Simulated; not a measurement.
# MgTiS3 in P4/mbm, a phase reached by a soft mode: a soft mode frozen in, part 2 of 3

Wanted: the energy along a soft mode of MgTiS3 in P4/mbm, a phase reached by a soft mode and the structure at the end.

DFT PBE, scalar-relativistic, plane waves, PAW; PAW set soft_1.

So far. Step 4 (The mode frozen in, largest atomic shift 0.45 Å): The run ends at a pressure of 0.65 GPa, with forces up to 0.35 eV/Å. Step 5 (Energy along the mode, all amplitudes (two of the runs …): The lowest of the steps tried is at 0.45 Å, 45.7 meV/atom below the parent; the bottom of the well need not coincide with a step.

The structure was built from a prototype and need not be the compound's stable phase.

**6. Relaxation from the frozen mode**

Starting from the lowest point found, all atoms and the cell are let go, so that strain and other modes of the same symmetry can join in.

Input file input.yaml:

```yaml
crystal:
  lattice:
    - [6.5197936479, 0.0, 0.0]
    - [0.0, 6.5197936479, 0.0]
    - [0.0, 0.0, 4.5982480715]
  atoms:
    - { symbol: Mg, position: [0.4463916606, -0.0434739887, 0.0] }
    - { symbol: Mg, position: [-0.0536083394, 0.5434739887, 0.0] }
    - { symbol: Ti, position: [-0.0091572966, 0.0017657795, 0.5] }
    - { symbol: Ti, position: [0.4908427034, 0.4982342205, 0.5] }
    - { symbol: S, position: [0.8434548279, 0.3258354695, 0.5] }
    - { symbol: S, position: [0.1615740823, 0.6439547239, 0.5] }
    - { symbol: S, position: [0.3434548279, 0.1741645305, 0.5] }
    - { symbol: S, position: [0.6615740823, 0.8560452761, 0.5] }
    - { symbol: S, position: [0.0492843465, -0.0453839178, 0.0] }
    - { symbol: S, position: [0.5492843465, 0.5453839178, 0.0] }
kpoints:
  mp_grid: { grid: [6, 6, 8] }
hamiltonian:
  xc: pbe
  pseudopotentials: { kind: paw, paw: { folder: soft_1 } }
scf:
  occupations: { method: methfessel_paxton, width: 0.2 }
output:
  forces: true
  stress: true
  eigenvalues: true
relax:
  adjacent_minimum: "off"
  f_tol: 0.002
  max_steps: 120
  cell: { stress_tol: 0.03 }
```

Launch:

```console
dft run input.yaml --threads 4 --pin off --max-ram 16384MiB --backend cpu --events-out ev --progress --plain --runs-dir out
```

Numbers of over 12 decimals in the logs are rounded to 6 here.

The log of the run:

```text
[...]
Crystal: 10 atoms, lattice volume = 195.461 Å³
Basis set: ecut = 420 eV, 3859 PW (Γ), exchange–correlation on 90×90×64 points (8 copies of the dense FFT grid, shifted against one another)
Bands: 50, of which v1, the nominal top of the filled ones, is band 40 counted from 1 (39 counted from 0)
Symmetry: 4 space group operations
[...]
k-points: 80 of 288 (time reversal used)
[...]
SCF iter   1: F=—  HF=-14271.481920 eV  |F-HF|=—  |Δ(HF+E_count)|=         —  Δρ=5.49e-2  dr2=1.14e1  ethr=3.10e-3  ⟨swp⟩=7.1  Hψ=17320  notcnv=0
[...]
SCF iter  10: F=-14270.144540 eV  HF=-14270.144540 eV  |F-HF|=9.89e-9  |Δ(HF+E_count)|=   7.28e-8  S|Δr|=    0.00e0  Δρ=4.78e-6  dr2=9.81e-8  ethr=1.25e-10  ⟨swp⟩=12.8  Hψ=19797  notcnv=0
SCF 1 converged in 10 iterations: F = -14270.144540 eV  dr2 = 9.81e-8
[...]
relax step   1: F+E_penalty+E_count = -14270.14453962 eV  Δ(F+E_penalty+E_count) = +0.000e0 eV  max|allowed force component| = 3.171e-1 eV/Å  Δτ_max = 0.0000 Å  P = +0.650 GPa  Ω = 195.461 Å³  (10 SCF iters, dr2 threshold 1.00e-7 eV, accepted)
Crystal: 10 atoms, lattice volume = 197.550 Å³
Basis set: ecut = 420 eV, 3889 PW (Γ), exchange–correlation on 90×90×64 points (8 copies of the dense FFT grid, shifted against one another)
[...]
iter 1 solved again at ethr=5.60e-5 eV; its pass at ethr=3.10e-3 eV (dr2=4.48e-2 eV) is discarded
[...]
SCF iter   7: F=-14270.212326 eV  HF=-14270.212325 eV  |F-HF|=2.04e-7  |Δ(HF+E_count)|=   3.36e-6  S|Δr|=    0.00e0  Δρ=1.01e-5  dr2=3.61e-7  ethr=1.25e-9  ⟨swp⟩=8.2  Hψ=18508  notcnv=0
SCF 2 converged in 7 iterations: F = -14270.212326 eV  dr2 = 3.61e-7
[...]
relax step   2: F+E_penalty+E_count = -14270.21232555 eV  Δ(F+E_penalty+E_count) = -6.779e-2 eV  max|allowed force component| = 3.304e-1 eV/Å  Δτ_max = 0.0524 Å  P = +0.051 GPa  Ω = 197.550 Å³  energy of the carried Pulay correction = -2.668e-4 eV  (7 SCF iters, dr2 threshold 1.00e-6 eV, accepted)
Crystal: 10 atoms, lattice volume = 200.751 Å³
Basis set: ecut = 420 eV, 3941 PW (Γ), exchange–correlation on 90×90×64 points (8 copies of the dense FFT grid, shifted against one another)
[...]
SCF iter   8: F=-14270.294185 eV  HF=-14270.294185 eV  |F-HF|=1.24e-7  |Δ(HF+E_count)|=   7.48e-7  S|Δr|=    0.00e0  Δρ=9.69e-6  dr2=4.24e-7  ethr=1.25e-9  ⟨swp⟩=7.5  Hψ=18023  notcnv=0
SCF 3 converged in 8 iterations: F = -14270.294185 eV  dr2 = 4.24e-7
relax step   3: F+E_penalty+E_count = -14270.29418506 eV  Δ(F+E_penalty+E_count) = -8.186e-2 eV  max|allowed force component| = 2.915e-1 eV/Å  Δτ_max = 0.1186 Å  P = -0.440 GPa  Ω = 200.751 Å³  energy of the carried Pulay correction = -6.702e-4 eV  (8 SCF iters, dr2 threshold 1.00e-6 eV, accepted)
[... from here on, the SCF cycles and remarks between the steps are left out ...]
relax step   4: F+E_penalty+E_count = -14270.33114533 eV  Δ(F+E_penalty+E_count) = -3.696e-2 eV  max|allowed force component| = 9.340e-2 eV/Å  Δτ_max = 0.0431 Å  P = -0.091 GPa  Ω = 201.152 Å³  energy of the carried Pulay correction = -7.203e-4 eV  (7 SCF iters, dr2 threshold 1.00e-6 eV, accepted)
relax step   5: F+E_penalty+E_count = -14270.36420718 eV  Δ(F+E_penalty+E_count) = -3.306e-2 eV  max|allowed force component| = 1.267e-1 eV/Å  Δτ_max = 0.0593 Å  P = +0.435 GPa  Ω = 202.485 Å³  energy of the carried Pulay correction = -8.860e-4 eV  (7 SCF iters, dr2 threshold 1.00e-6 eV, accepted)
relax step   6: F+E_penalty+E_count = -14270.41254279 eV  Δ(F+E_penalty+E_count) = -4.834e-2 eV  max|allowed force component| = 2.939e-1 eV/Å  Δτ_max = 0.0984 Å  P = +0.738 GPa  Ω = 206.397 Å³  energy of the carried Pulay correction = -1.366e-3 eV  (8 SCF iters, dr2 threshold 1.00e-6 eV, accepted)
relax step   7: F+E_penalty+E_count = -14270.51009430 eV  Δ(F+E_penalty+E_count) = -9.755e-2 eV  max|allowed force component| = 2.919e-1 eV/Å  Δτ_max = 0.0921 Å  P = +0.103 GPa  Ω = 211.943 Å³  energy of the carried Pulay correction = -2.031e-3 eV  (8 SCF iters, dr2 threshold 1.00e-6 eV, accepted)
relax step   8: F+E_penalty+E_count = -14270.55314586 eV  Δ(F+E_penalty+E_count) = -4.305e-2 eV  max|allowed force component| = 5.135e-1 eV/Å  Δτ_max = 0.0903 Å  P = +0.081 GPa  Ω = 213.463 Å³  energy of the carried Pulay correction = -2.210e-3 eV  (8 SCF iters, dr2 threshold 1.00e-6 eV, accepted)
relax step   9: F+E_penalty+E_count = -14270.23241219 eV  Δ(F+E_penalty+E_count) = +3.207e-1 eV  max|allowed force component| = 9.879e-1 eV/Å  Δτ_max = 0.1473 Å  P = +0.695 GPa  Ω = 207.125 Å³  energy of the carried Pulay correction = -1.454e-3 eV  (8 SCF iters, dr2 threshold 1.00e-6 eV, rejected (line search))
relax step  10: F+E_penalty+E_count = -14270.58027210 eV  Δ(F+E_penalty+E_count) = -2.713e-2 eV  max|allowed force component| = 1.253e-1 eV/Å  Δτ_max = 0.0668 Å  P = +0.270 GPa  Ω = 214.377 Å³  energy of the carried Pulay correction = -2.317e-3 eV  (15 SCF iters, accepted)
relax step  11: F+E_penalty+E_count = -14270.58379895 eV  Δ(F+E_penalty+E_count) = -3.527e-3 eV  max|allowed force component| = 6.727e-2 eV/Å  Δτ_max = 0.0413 Å  P = +0.096 GPa  Ω = 214.503 Å³  energy of the carried Pulay correction = -2.332e-3 eV  (8 SCF iters, dr2 threshold 9.81e-7 eV, accepted)
relax step  12: F+E_penalty+E_count = -14270.58528933 eV  Δ(F+E_penalty+E_count) = -1.490e-3 eV  max|allowed force component| = 3.536e-2 eV/Å  Δτ_max = 0.0128 Å  P = -0.003 GPa  Ω = 214.322 Å³  energy of the carried Pulay correction = -2.311e-3 eV  (6 SCF iters, dr2 threshold 2.83e-7 eV, accepted)
relax step  13: F+E_penalty+E_count = -14270.58586879 eV  Δ(F+E_penalty+E_count) = -5.795e-4 eV  max|allowed force component| = 9.075e-3 eV/Å  Δτ_max = 0.0094 Å  P = -0.021 GPa  Ω = 214.612 Å³  energy of the carried Pulay correction = -2.344e-3 eV  (7 SCF iters, dr2 threshold 7.81e-8 eV, accepted)
relax step  14: F+E_penalty+E_count = -14270.58605883 eV  Δ(F+E_penalty+E_count) = -1.900e-4 eV  max|allowed force component| = 8.004e-3 eV/Å  Δτ_max = 0.0050 Å  P = +0.013 GPa  Ω = 214.645 Å³  energy of the carried Pulay correction = -2.348e-3 eV  (7 SCF iters, dr2 threshold 1.33e-8 eV, accepted)
relax step  15: F+E_penalty+E_count = -14270.58645011 eV  Δ(F+E_penalty+E_count) = -3.913e-4 eV  max|allowed force component| = 1.010e-2 eV/Å  Δτ_max = 0.0216 Å  P = +0.045 GPa  Ω = 214.944 Å³  energy of the carried Pulay correction = -2.383e-3 eV  (8 SCF iters, dr2 threshold 7.66e-9 eV, accepted)
relax step  16: F+E_penalty+E_count = -14270.58679228 eV  Δ(F+E_penalty+E_count) = -3.422e-4 eV  max|allowed force component| = 4.046e-3 eV/Å  Δτ_max = 0.0177 Å  P = +0.007 GPa  Ω = 215.284 Å³  energy of the carried Pulay correction = -2.423e-3 eV  (7 SCF iters, dr2 threshold 2.67e-8 eV, accepted)
relax step  17: F+E_penalty+E_count = -14270.58682196 eV  Δ(F+E_penalty+E_count) = -2.968e-5 eV  max|allowed force component| = 8.215e-3 eV/Å  Δτ_max = 0.0102 Å  P = -0.013 GPa  Ω = 215.497 Å³  energy of the carried Pulay correction = -2.448e-3 eV  (8 SCF iters, dr2 threshold 1.02e-9 eV, accepted)
relax step  18: F+E_penalty+E_count = -14270.58682624 eV  Δ(F+E_penalty+E_count) = -4.277e-6 eV  max|allowed force component| = 5.646e-3 eV/Å  Δτ_max = 0.0081 Å  P = +0.010 GPa  Ω = 215.578 Å³  energy of the carried Pulay correction = -2.457e-3 eV  (8 SCF iters, dr2 threshold 4.22e-9 eV, accepted)
relax step  19: F+E_penalty+E_count = -14270.58684241 eV  Δ(F+E_penalty+E_count) = -1.617e-5 eV  max|allowed force component| = 1.367e-3 eV/Å  Δτ_max = 0.0029 Å  P = -0.000 GPa  Ω = 215.551 Å³  energy of the carried Pulay correction = -2.454e-3 eV  (7 SCF iters, dr2 threshold 1.99e-9 eV, accepted)
relax step  20: F+E_penalty+E_count = -14270.63727314 eV  Δ(F+E_penalty+E_count) = -5.043e-2 eV  max|allowed force component| = 3.635e-3 eV/Å  Δτ_max = 0.0000 Å  P = +0.339 GPa  Ω = 215.551 Å³  stress off target by 8.92e-1 GPa  SCF on the basis re-selected at this cell (its energy is not comparable with the rows above)  (9 SCF iters)
relax step  21: F+E_penalty+E_count = -14270.65458912 eV  Δ(F+E_penalty+E_count) = -1.732e-2 eV  max|allowed force component| = 6.934e-2 eV/Å  Δτ_max = 0.1150 Å  P = +0.010 GPa  Ω = 219.472 Å³  energy of the carried Pulay correction = -4.368e-4 eV  (8 SCF iters, dr2 threshold 1.00e-6 eV, accepted)
relax step  22: F+E_penalty+E_count = -14270.65299779 eV  Δ(F+E_penalty+E_count) = +1.591e-3 eV  max|allowed force component| = 2.572e-1 eV/Å  Δτ_max = 0.0102 Å  P = -0.192 GPa  Ω = 219.792 Å³  energy of the carried Pulay correction = -4.765e-4 eV  (7 SCF iters, dr2 threshold 3.58e-7 eV, rejected (line search))
relax step  23: F+E_penalty+E_count = -14270.65696462 eV  Δ(F+E_penalty+E_count) = -2.375e-3 eV  max|allowed force component| = 2.278e-2 eV/Å  Δτ_max = 0.0101 Å  P = +0.032 GPa  Ω = 219.174 Å³  energy of the carried Pulay correction = -4.021e-4 eV  (10 SCF iters, accepted)
relax step  24: F+E_penalty+E_count = -14270.65705138 eV  Δ(F+E_penalty+E_count) = -8.676e-5 eV  max|allowed force component| = 1.803e-2 eV/Å  Δτ_max = 0.0090 Å  P = -0.070 GPa  Ω = 219.576 Å³  energy of the carried Pulay correction = -4.535e-4 eV  (7 SCF iters, dr2 threshold 3.24e-8 eV, accepted)
relax step  25: F+E_penalty+E_count = -14270.65732597 eV  Δ(F+E_penalty+E_count) = -2.746e-4 eV  max|allowed force component| = 8.544e-3 eV/Å  Δτ_max = 0.0043 Å  P = +0.011 GPa  Ω = 219.342 Å³  energy of the carried Pulay correction = -4.236e-4 eV  (7 SCF iters, dr2 threshold 2.03e-8 eV, accepted)
relax step  26: F+E_penalty+E_count = -14270.65735639 eV  Δ(F+E_penalty+E_count) = -3.042e-5 eV  max|allowed force component| = 8.340e-3 eV/Å  Δτ_max = 0.0041 Å  P = +0.020 GPa  Ω = 219.331 Å³  energy of the carried Pulay correction = -4.224e-4 eV  (7 SCF iters, dr2 threshold 4.56e-9 eV, accepted)
relax step  27: F+E_penalty+E_count = -14270.65737031 eV  Δ(F+E_penalty+E_count) = -1.392e-5 eV  max|allowed force component| = 2.339e-3 eV/Å  Δτ_max = 0.0015 Å  P = -0.006 GPa  Ω = 219.384 Å³  energy of the carried Pulay correction = -4.292e-4 eV  (6 SCF iters, dr2 threshold 4.35e-9 eV, accepted)
relax step  28: F+E_penalty+E_count = -14270.65737319 eV  Δ(F+E_penalty+E_count) = -2.873e-6 eV  max|allowed force component| = 3.707e-4 eV/Å  Δτ_max = 0.0002 Å  P = -0.000 GPa  Ω = 219.370 Å³  energy of the carried Pulay correction = -4.275e-4 eV  (6 SCF iters, dr2 threshold 3.42e-10 eV, accepted)
Basis set: ecut = 420 eV, 4291 PW (Γ), exchange–correlation on 90×120×60 points (8 copies of the dense FFT grid, shifted against one another)
[...]
SCF iter   1: F=—  HF=-14270.655863 eV  |F-HF|=—  |Δ(HF+E_count)|=         —  Δρ=1.72e-4  dr2=1.69e-6  ethr=8.04e-7  ⟨swp⟩=3.6  Hψ=29126  notcnv=0
eigensolver tolerance schedule: the retry pair's looser diagonalisation over-reported the residual by 379.44 of it (diagonalisation noise at 0.11 of the residual, at the tolerance the schedule requests for it); recorded, not acted on — ethr = c·dr2/N_el stays at c = 1.0e-1
SCF iter   2: F=—  HF=-14270.657306 eV  |F-HF|=—  |Δ(HF+E_count)|=   1.44e-3  S|Δr|=    0.00e0  Δρ=8.72e-5  dr2=5.06e-7  ethr=2.11e-9  ⟨swp⟩=3.0  Hψ=8612  notcnv=0
[...]
SCF iter   8: F=-14270.657787 eV  HF=-14270.657787 eV  |F-HF|=9.09e-12  |Δ(HF+E_count)|=  9.46e-11  S|Δr|=    0.00e0  Δρ=3.46e-8  dr2=3.26e-12  ethr=1.00e-12  ⟨swp⟩=6.0  Hψ=15625  notcnv=0
SCF 29 converged in 8 iterations: F = -14270.657787 eV  dr2 = 3.26e-12
relax step  29: F+E_penalty+E_count = -14270.65778691 eV  Δ(F+E_penalty+E_count) = -4.137e-4 eV  max|allowed force component| = 3.581e-4 eV/Å  Δτ_max = 0.0000 Å  P = -0.003 GPa  Ω = 219.370 Å³  stress off target by 3.86e-3 GPa  SCF on the basis re-selected at this cell (its energy is not comparable with the rows above)  (8 SCF iters)
[...]
SCF converged after 8 iterations
[...]
Free energy (F): -14270.657787 eV
[...]
Internal energy: -14270.657873 eV  (E = F + TS)
E sigma→0 (E₀):  -14270.657808 eV
Entropy (-TS):   0.000086 eV (0.009 meV/atom)
Fermi energy:    5.881717 eV
[...]
--- Forces (eV/Å), atoms counted from 1 ---
  atom   1  Mg     0.00009842    -0.00015081     0.00000000
  atom   2  Mg     0.00009842     0.00015081     0.00000000
  atom   3  Ti    -0.00016113    -0.00020898     0.00000000
  atom   4  Ti    -0.00016113     0.00020898     0.00000000
  atom   5  S      0.00004695     0.00035811     0.00000000
  atom   6  S      0.00004833    -0.00001240     0.00000000
  atom   7  S      0.00004695    -0.00035811     0.00000000
  atom   8  S      0.00004833     0.00001240     0.00000000
  atom   9  S     -0.00003090    -0.00025571     0.00000000
  atom  10  S     -0.00003090     0.00025571     0.00000000
  max |Σ_I F_I| component: 3.35e-6 eV/Å
--- Stress (GPa, compression-positive) ---
       -0.003114       0.000000       0.000000
        0.000000      -0.001705       0.000000
        0.000000       0.000000      -0.003861
  P = ⅓ Tr σ = -0.0029 GPa (-0.029 kbar)
--- Band table (eV; the first three rows and the last of 80) ---
  k-point 0: bands = [... 36 lower, 4.4449, 4.7987, 4.8797, 5.2867, 6.6690, 6.7363, 6.9025, 7.0014, ... 6 higher]
  k-point 1: bands = [... 36 lower, 4.6042, 4.6955, 4.9707, 5.2978, 6.6488, 6.7017, 6.8635, 7.0164, ... 6 higher]
  k-point 2: bands = [... 36 lower, 4.5246, 4.6727, 5.0179, 5.3121, 6.5945, 6.6354, 6.8031, 6.9588, ... 6 higher]
  k-point 79: bands = [... 36 lower, 4.1153, 4.1153, 4.6931, 4.6931, 6.6213, 6.6213, 6.6845, 6.6845, ... 6 higher]
--- Relaxed structure (27 steps of the walk, 25 accepted, 2 SCFs on fresh bases) ---
  F+E_penalty+E_count = -14270.65778691 eV   max|allowed force component| = 3.581e-4 eV/Å   (the final SCF, on the basis selected at the relaxed cell)
  cell:  # Å, volume = 219.3703 Å³
    - [6.391533, 0.0, 0.0]
    - [0.0, 8.212839, 0.0]
    - [0.0, 0.0, 4.179070]
  atoms:
    - { symbol: Mg, position: [0.463708, -0.130387, 0.0] }
    - { symbol: Mg, position: [-0.036292, 0.630387, 0.0] }
    - { symbol: Ti, position: [-0.027310, 0.064009, 0.500000] }
    - { symbol: Ti, position: [0.472690, 0.435991, 0.500000] }
    - { symbol: S, position: [0.811062, 0.301225, 0.500000] }
    - { symbol: S, position: [0.165364, 0.595291, 0.500000] }
    - { symbol: S, position: [0.311062, 0.198775, 0.500000] }
    - { symbol: S, position: [0.665364, 0.904709, 0.500000] }
    - { symbol: S, position: [0.078724, -0.064750, 0.0] }
    - { symbol: S, position: [0.578724, 0.564750, 0.0] }
```

Wall time 13 min (4 threads of Arm Neoverse V1, shared host); peak memory 1 GiB; 50 min of CPU time.

Relaxation path (22 of 29):

| step | energy less that of the first step (eV) | largest force component (eV/Å) | pressure (GPa) | volume (Å³) |
| --- | --- | --- | --- | --- |
| 1 | 0.0000 | 0.3171 | 0.65 | 195.46 |
| 2 | -0.0678 | 0.3304 | 0.05 | 197.55 |
| 4 | -0.1866 | 0.0934 | -0.09 | 201.15 |
| 5 | -0.2197 | 0.1267 | 0.44 | 202.48 |
| 6 | -0.2680 | 0.2939 | 0.74 | 206.40 |
| 8 | -0.4086 | 0.5135 | 0.08 | 213.46 |
| 9 | -0.0879 | 0.9879 | 0.70 | 207.12 |
| 10 | -0.4357 | 0.1253 | 0.27 | 214.38 |
| 12 | -0.4407 | 0.0354 | 0.00 | 214.32 |
| 13 | -0.4413 | 0.0091 | -0.02 | 214.61 |
| 14 | -0.4415 | 0.0080 | 0.01 | 214.65 |
| 16 | -0.4423 | 0.0040 | 0.01 | 215.28 |
| 17 | -0.4423 | 0.0082 | -0.01 | 215.50 |
| 18 | -0.4423 | 0.0056 | 0.01 | 215.58 |
| 20* | -0.4927 | 0.0036 | 0.34 | 215.55 |
| 21 | -0.5100 | 0.0693 | 0.01 | 219.47 |
| 22 | -0.5085 | 0.2572 | -0.19 | 219.79 |
| 24 | -0.5125 | 0.0180 | -0.07 | 219.58 |
| 25 | -0.5128 | 0.0085 | 0.01 | 219.34 |
| 26 | -0.5128 | 0.0083 | 0.02 | 219.33 |
| 28 | -0.5128 | 0.0004 | 0.00 | 219.37 |
| 29* | -0.5132 | 0.0004 | 0.00 | 219.37 |

Relaxation steps marked * repeat the geometry before them on a plane-wave basis chosen anew for their cell, so energy and pressure can jump there. Other such steps can lie between the rows shown. Relaxation steps 9, 22 were tried and not accepted.

Forces are held to the 4 operations that the run works with; a distortion that breaks them can't arise in this run.

```csv
cell as run,before,after,change
a (Å),6.520,6.392,-2.0 %
b (Å),6.520,8.213,+26.0 %
c (Å),4.598,4.179,-9.1 %
volume (Å³/atom),19.55,21.94,+12.2 %
```

The atoms that moved most (Å, as changes of fractional coordinates times the final cell):

```
atom      dx      dy     dz  length
 Mg1   0.111  -0.714  0.000   0.722
 Mg2   0.111   0.714  0.000   0.722
 Ti3  -0.116   0.511  0.000   0.524
 Ti4  -0.116  -0.511  0.000   0.524
  S8   0.024   0.400  0.000   0.400
  S6   0.024  -0.400  0.000   0.400
  S7  -0.207   0.202  0.000   0.289
  S5  -0.207  -0.202  0.000   0.289
```

Numbers from this step:

| Item | Value |
| --- | --- |
| pressure | -0.002893 GPa |
| volume per atom | 21.94 Å³ |
| gap on the k-mesh | 1.102 eV |

The distorted start has space group Pmc2_1; the relaxation ends in Pmc2_1.

**7. The new phase in its own primitive cell**

The relaxed structure is symmetrised, reduced to its primitive cell and relaxed tightly, as its phonons need.

Input file input.yaml:

```yaml
crystal:
  lattice:
    - [4.1790695558, 0.0, 0.0]
    - [0.0, 8.2128385189, 0.0]
    - [0.0, 0.0, 6.3915328083]
  atoms:
    - { symbol: Mg, position: [0.0, 0.1196128144, 0.9637075445] }
    - { symbol: Mg, position: [0.0, 0.8803871856, 0.4637075445] }
    - { symbol: Ti, position: [0.5, 0.3140093311, 0.4726900322] }
    - { symbol: Ti, position: [0.5, 0.6859906689, 0.9726900322] }
    - { symbol: S, position: [0.5, 0.5512246108, 0.3110617759] }
    - { symbol: S, position: [0.5, 0.8452912714, 0.6653644271] }
    - { symbol: S, position: [0.5, 0.4487753892, 0.8110617759] }
    - { symbol: S, position: [0.5, 0.1547087286, 0.1653644271] }
    - { symbol: S, position: [0.0, 0.1852496668, 0.578723841] }
    - { symbol: S, position: [0.0, 0.8147503332, 0.078723841] }
kpoints:
  mp_grid: { grid: [6, 4, 4] }
hamiltonian:
  xc: pbe
  pseudopotentials: { kind: paw, paw: { folder: soft_1 } }
scf:
  occupations: { method: fixed }
output:
  forces: true
  stress: true
  eigenvalues: true
relax:
  adjacent_minimum: "off"
  f_tol: 0.001
  max_steps: 60
  cell: { stress_tol: 0.01 }
```

The log of the run:

```text
[...]
Crystal: 10 atoms, lattice volume = 219.370 Å³
Basis set: ecut = 420 eV, 4291 PW (Γ), exchange–correlation on 60×120×90 points (8 copies of the dense FFT grid, shifted against one another)
Bands: 50, of which v1, the nominal top of the filled ones, is band 40 counted from 1 (39 counted from 0)
Symmetry: 4 space group operations
[...]
- { symbol: Ti, position: [0.500000, 0.314061, 0.472583] }
    - { symbol: Ti, position: [0.500000, 0.685939, 0.972583] }
    - { symbol: S, position: [0.500000, 0.551394, 0.311283] }
    - { symbol: S, position: [0.500000, 0.845311, 0.665393] }
    - { symbol: S, position: [0.500000, 0.448606, 0.811283] }
    - { symbol: S, position: [0.500000, 0.154689, 0.165393] }
    - { symbol: S, position: [0, 0.185234, 0.578655] }
    - { symbol: S, position: [0, 0.814766, 0.078655] }
[key lines of the parts left out:]
SCF converged after 10 iterations
Free energy (F): -14270.656644 eV
Fermi energy:    5.337248 eV
P = ⅓ Tr σ = 0.0009 GPa (0.009 kbar)
```

It took 48 s on 4 threads; peak memory 0.71 GiB; 3.1 min of CPU time.

Little changed from the start: no atom moved by 0.005 Å and no cell edge by 0.1 %.

Numbers from this step:

```
pressure           : 9.03e-4 GPa
gap on the k-mesh  : 1.108 eV
volume per atom    : 21.93 Å³
direct gap on mesh : 1.108 eV
```

The largest force component left is 0.82 meV/Å and the pressure is 0.001 GPa, within the tolerances set. The cell now holds 21.93 Å³/atom.

[end of part 2 of 3]

[Logs are printed without paths, hosts, clocks, repeated set-up lines and the standing remarks that a program may print on its own settings, such as how far it seeks lower states.]

[Hosts, paths, dates, database ids (printed as entryN), source tags and the programs' standing remarks are cut or masked in the printed files.]
